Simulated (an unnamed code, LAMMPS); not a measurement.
# What went wrong? Fe33Al30Si37 (at. %) with crystalline order left by the classical run (82 atoms)

Program: the unnamed code. The cell: 27 Fe, 25 Al and 30 Si.

Input file input.yaml:

```yaml
crystal:
  lattice:
    - [11.27055, 0.0, 0.0]
    - [0.0, 11.27055, 0.0]
    - [0.0, 0.0, 11.27055]
  atoms:
    - { symbol: Fe, position: [0.89201, 0.82783, 0.97631], spin: 2.2 }
    - { symbol: Fe, position: [0.01518, 0.40187, 0.86854], spin: 2.2 }
    - { symbol: Fe, position: [0.88275, 0.46452, 0.06085], spin: 2.2 }
    - { symbol: Fe, position: [0.01556, 0.31837, 0.48213], spin: 2.2 }
    - { symbol: Fe, position: [0.8972, 0.2104, 0.89986], spin: 2.2 }
    - { symbol: Fe, position: [0.89043, 0.37211, 0.66624], spin: 2.2 }
    - { symbol: Fe, position: [0.90744, 0.12934, 0.51885], spin: 2.2 }
    - { symbol: Fe, position: [0.90409, 0.28377, 0.28751], spin: 2.2 }
    - { symbol: Fe, position: [0.02924, 0.78926, 0.78412], spin: 2.2 }
    - { symbol: Fe, position: [0.03535, 0.94174, 0.55071], spin: 2.2 }
    - { symbol: Fe, position: [0.99962, 0.87739, 0.16247], spin: 2.2 }
    - { symbol: Fe, position: [0.91748, 0.75465, 0.5795], spin: 2.2 }
    - { symbol: Fe, position: [0.98198, 0.27001, 0.09051], spin: 2.2 }
    - { symbol: Fe, position: [0.01487, 0.01852, 0.93117], spin: 2.2 }
    - { symbol: Fe, position: [0.11823, 0.11322, 0.12495], spin: 2.2 }
    - { symbol: Fe, position: [0.88316, 0.06571, 0.11836], spin: 2.2 }
    - { symbol: Fe, position: [0.89612, 0.59419, 0.82598], spin: 2.2 }
    - { symbol: Fe, position: [0.88934, 0.67808, 0.20777], spin: 2.2 }
    [... 58 atom lines left out ...]
    - { symbol: Si, position: [0.10363, 0.13235, 0.51297] }
    - { symbol: Si, position: [0.0978, 0.91065, 0.34945] }
    - { symbol: Si, position: [0.1052, 0.98047, 0.74034] }
    - { symbol: Si, position: [0.82022, 0.02526, 0.92906] }
    - { symbol: Si, position: [0.08351, 0.44555, 0.05474] }
    - { symbol: Si, position: [0.81414, 0.32162, 0.47345] }
magnetization:
  spin_polarized: true
kpoints:
  mp_grid: { grid: [1, 1, 1] }
hamiltonian:
  xc: pbe
scf:
  occupations: { method: fermi_dirac, width: 0.05 }
  eigensolver: { kind: { support_functions: { accuracy: medium, radius: 1.5 } } }
  max_iter: 60
output:
  forces: true
```

Started as:

```sh
> dft run input.yaml --threads 4 --pin off --max-ram 8192MiB --backend cpu --events-out ev --progress --plain --runs-dir out
```

The log of the run:

```text
Warning: scf.eigensolver.kind.support_functions: disabling space-group detection — the functions' gradient is summed over unrotated k-points, so no spatial operation reduces the k-mesh or symmetrises the density; time reversal is kept, so that k and −k are solved as one point where they differ and the mesh holds both, and exact exchange and, on two spinor components, a DFT+U term hold to it where the run has them: [...]
Warning: no check for spin states of lower energy is made in this run (scf.lower_state_search: light). The run can end over another state (by tenths of an eV in cells tried, by over 1 eV under hybrids) or in an unstable one: set starting moments, hold other totals of two channels (2 μB apart; [...]
settings of this run that can trade accuracy for cost: scf.eigensolver.kind.support_functions [...]
Engine: dft, aarch64-unknown-linux-gnu
Pseudopotentials: kind: paw
Pseudopotential: Fe, paw, valence charge 16, recommended cutoff 420 eV (normal), Fe.paw
Pseudopotential: Al, paw, valence charge 3, recommended cutoff 420 eV (normal), Al.paw
Pseudopotential: Si, paw, valence charge 4, recommended cutoff 420 eV (normal), Si.paw
[... 5 lines on functional and potentials left out ...]
Error: SCF: the radius of support functions is under 3.63 Å, the least for these sites at the functions' level (scf.eigensolver.kind.support_functions.accuracy). Use scf.eigensolver.kind: auto, or type scf.eigensolver.kind.support_functions.radius at least as long, [...]
```

It took 3.2 s on 4 threads of Arm Neoverse N1, shared host; peak memory 0.33 GiB.

**Question.** What is wrong with this input, and how is it mended?

A radius far too short: support_functions.radius = 1.5.

The fix is to leave the radius at the level's default.

The run ended with an error.

[Logs are printed without paths, hosts, clocks, repeated set-up lines and the standing remarks that a program may print on its own settings, such as how far it seeks lower states.]

[Hosts, paths, dates, database ids (printed as entryN), source tags and the programs' standing remarks are cut or masked in the printed files.]
